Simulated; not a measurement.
# Screening length and gate capacitance of a 1T-SnSe₂ bilayer from the polarisability of its monolayer

When a layered semiconductor lies between two gates, the designer needs to know how much of the gate voltage it takes up. For a bilayer of 1T-SnSe₂, two sheets held together across a van der Waals gap, we ask whether the polarisability of one free sheet is enough to give the screening length of the pair, and with it the capacitance and the equivalent oxide thickness (EOT).

## From a sheet's dipole to a length

Two gate planes a distance $d$ apart carry charge densities $\pm\sigma$. With no free charge between them, Gauss's law gives the same displacement $D=\sigma$ in every layer. Averaged over the plane, the field is $F(z)=[D-P(z)]/\varepsilon_0$. Integrating $P$ through a sheet gives its induced dipole $p$ per cell area $A$, which lowers the voltage by $p/(\varepsilon_0A)$.

For small fields the response is linear, $p=\alpha F_0$ with $F_0=D/\varepsilon_0$. The voltage reduction is then $F_0\ell$, with

$$\ell=\frac{\alpha}{\varepsilon_0A}.$$

In a slab of thickness $t_s$ and permittivity $\varepsilon$ the field is $F_0/\varepsilon$, which gives $\ell=t_s(1-1/\varepsilon)$. For a sheet a few atoms thick, $t_s$ and $\varepsilon$ are separately a matter of convention, whereas $\ell$ is not.

A uniformly polarised sheet makes no field outside itself. A real sheet has a lateral ripple in its field, but this dies off exponentially over a fraction of the lattice constant. Each sheet therefore feels the same $F_0$. If we also assume that contact leaves each $\alpha$ unchanged, the lengths add, as for capacitors in series:

$$V=F_0\Big(d-\sum_i\ell_i\Big),\qquad \frac{C}{A}=\frac{\varepsilon_0}{d-\sum_i\ell_i},\qquad \mathrm{EOT}=\varepsilon_{ox}\Big(d-\sum_i\ell_i\Big).$$

## The bilayer in numbers

| quantity | symbol | value | unit | origin |
| --- | --- | --- | --- | --- |
| dipole of a cell per unit field along the normal, free 1T-SnSe₂ monolayer, atoms held, small fields | $\alpha_a$ | 0.3720 | e Å²/V | computed [1] |
| area of its cell | $A_a$ | 12.67 | Å² | computed [1] |
| distance between the outermost atomic planes of the stack | $t$ | 9.421 | Å | computed [1] |
| area of the stack's cell | $A_s$ | 12.69 | Å² | computed [1] |
| distance between the mid-planes of neighbouring sheets | $d_{12}$ | 6.227 | Å | computed [2] |
| gap of the stack along its band path | $E_g$ | 0.4732 | eV | computed [2] |
| distance from the outermost atoms to each gate's charge plane | $g$ | 4 | Å | chosen condition |
| relative permittivity of SiO₂ in the definition of the equivalent oxide thickness | $\varepsilon_{ox}$ | 3.9 | – | convention |

[1] Computed: unnamed code, plane-wave DFT, PBE-D3(BJ), built-in PAW; response to a field along the normal, atoms held.

[2] Computed: unnamed code, plane-wave DFT, PBE-D3(BJ), built-in PAW.

Constants: $\varepsilon_0$ = 8.8542×10⁻¹² F/m; $e$ = 1.6022×10⁻¹⁹ C.

The polarisability is given in e Å²/V, so we first convert the vacuum permittivity:

$$\tilde\varepsilon_0=\frac{8.8542\times10^{-12}}{1.6022\times10^{-19}}\times10^{-10}=0.005526\ \mathrm{e/(V\,Å)}.$$

The screening length of one sheet is

$$\ell_a=\frac{\alpha_a}{\tilde\varepsilon_0A_a}=\frac{0.3720}{0.005526\times12.67}=5.313\ \mathrm{Å},$$

and that of the stack is

$$\ell=2\times5.313=10.63\ \mathrm{Å}.$$

This is longer than the distance $t=9.421$ Å between the outermost atomic planes. Inserted as the slab thickness, $t$ would demand a negative permittivity. The electron cloud extends beyond the nuclei and polarises there too, so $t$ is too short to be a dielectric thickness. If we instead allot each sheet the layer spacing $d_{12}$, the slab formula gives $t_s/\varepsilon=6.227-5.313=0.914$ Å per sheet, and $\varepsilon$ is about 7.

The gates lie 4 Å outside the outermost atoms:

$$d=t+2g=9.421+2\times4=17.42\ \mathrm{Å}.$$

The vacuum-equivalent thickness is

$$d_v=d-\ell=17.42-10.63=6.790\ \mathrm{Å}.$$

With 1 F/m² = 100 µF/cm², the capacitance per area is

$$\frac{C}{A}=\frac{8.8542\times10^{-12}}{6.790\times10^{-10}}\times100=1.304\ \mathrm{µF/cm^2}.$$

With 10 Å = 1 nm, the equivalent oxide thickness is

$$\mathrm{EOT}=\frac{3.9\times6.790}{10}=2.65\ \mathrm{nm}.$$

The effective permittivity of the whole space between the gates is

$$\varepsilon_{eff}=\frac{d}{d_v}=\frac{17.42}{6.790}=2.57.$$

It is lower than that of SiO₂ because the space includes the empty gaps next to the gates, and for the same reason the EOT exceeds the actual gate distance.

The cell of the stack is slightly larger than that of the free sheet. Spreading the same dipoles over the larger cell gives

$$\ell'=\frac{2\times0.3720}{0.005526\times12.69}=10.61\ \mathrm{Å}.$$

| step | symbol | value | unit |
| --- | --- | --- | --- |
| vacuum permittivity in e/(V Å) | $\tilde\varepsilon_0$ | 0.005526 | e/(V Å) |
| screening length of the 1T-SnSe₂ monolayer | $\ell_a$ | 5.313 | Å |
| screening length of the stack | $\ell$ | 10.63 | Å |
| distance between the gates | $d$ | 17.42 | Å |
| vacuum-equivalent thickness | $d_v$ | 6.790 | Å |
| capacitance per area | $C/A$ | 1.304 | µF/cm² |
| equivalent oxide thickness | $EOT$ | 2.65 | nm |
| effective permittivity of the space between the gates | $\varepsilon_{eff}$ | 2.57 | – |
| the same with each dipole spread over the stack's own cell | $\ell'$ | 10.61 | Å |

## How well the lengths add

The reference is a calculation at the same level, PBE-D3(BJ), for the whole free bilayer in a uniform field. It tests the addition of the two sheets, not the functional.

| quantity | model | reference value | unit | model less reference |
| --- | --- | --- | --- | --- |
| screening length; reference: the whole stack in a field, dipole per area over ε₀ times the field | 10.63 | 10.71 (a) | Å | −0.080 (−0.7 %) |
| screening length with the stack's cell area | 10.61 | 10.71 (a) | Å | −0.10 (−0.9 %) |
| capacitance per area; reference: the same gates with the stack's own screening length | 1.304 | 1.320 (a) | µF/cm² | −0.016 (−1.2 %) |

(a) Full calculation, as in [1].

The sum falls short by 0.080 Å, or 0.7 %. The larger area over which the dipoles are spread cannot be the cause, since correcting for it widens the miss slightly.

A possible cause, argued here rather than shown, is charge passing between the sheets where their electron clouds meet. Positive charge shifted in the direction of the field, or electrons shifted against it, would add to the dipole of the pair and so lengthen $\ell$. This has the right sign, since the sum of two separate sheets leaves such a transfer out.

The capacitance misses by 1.2 %. This is the same error again, since both values use the same gates: an error in $\ell$ is divided by the shorter length $d_v$, which enlarges its percentage about 1.6 times.

## Use in a gate stack

The free monolayer thus suffices for the electronic response of the bilayer. In a design, $\ell$ enters as one term in the series sum, and an added insulator contributes its thickness divided by its permittivity to $d_v$. Suppose the capacitance is wanted to 10 %. Then $d_v$ may be wrong by about 0.7 Å, and the sources of error compare with this allowance as follows.

- **Addition of the two lengths:** less than 0.1 Å, which is harmless.
- **Density functional:** PBE tends to overestimate an electronic permittivity. The two sheets contribute about 1.8 Å to $d_v$ through $t_s/\varepsilon$, so if the permittivity were 10 % too high, the error would be about 0.2 Å, also tolerable.
- **Motion of the atoms:** the atoms were held, but at ordinary device frequencies the polar Sn–Se bonds also respond. This raises $\ell$ and the capacitance. In the slab picture it can remove at most the same 1.8 Å from $d_v$, which could exceed the allowance. A static design needs a polarisability that includes this part.
- **Position of the gates:** there are two gaps, so an error of half the allowance, roughly 0.35 Å, in each of them uses it all up. The gates here are ideal charge planes; a real metal in contact would also exchange charge with the stack.

The result also requires that neither sheet holds free carriers. SnSe₂ has a small gap, computed here as 0.4732 eV for the bilayer, and semi-local functionals usually make gaps too small. Once doping or gate bias brings carriers into a sheet, it acts as a further charged plate and the series formula no longer applies. The number therefore suits the electrostatics of an undoped or depleted bilayer; it does not make SnSe₂ a good gate insulator.

Measured cost of this study's runs, whether or not they are used above (PBE-D3(BJ), SnSe2, k-mesh 12×12×1, cutoff 420 eV), on shared hosts:

| run | atoms | hardware | runs | wall time |
| --- | --- | --- | --- | --- |
| SCF, bands and DOS | 6 | 4 threads of Arm Neoverse V1 | 1 | 25 s |
| SCF and bands | 6 | 4 threads of Arm Neoverse V1 | 10 | 26 to 28 s each |
| SCF, bands and DOS | 3 | 2 threads of Intel Xeon Platinum 8488C (Sapphire Rapids) | 1 | 9.8 s |
| SCF and bands | 3 | 2 threads of Intel Xeon Platinum 8488C (Sapphire Rapids) | 2 | 10 s each |
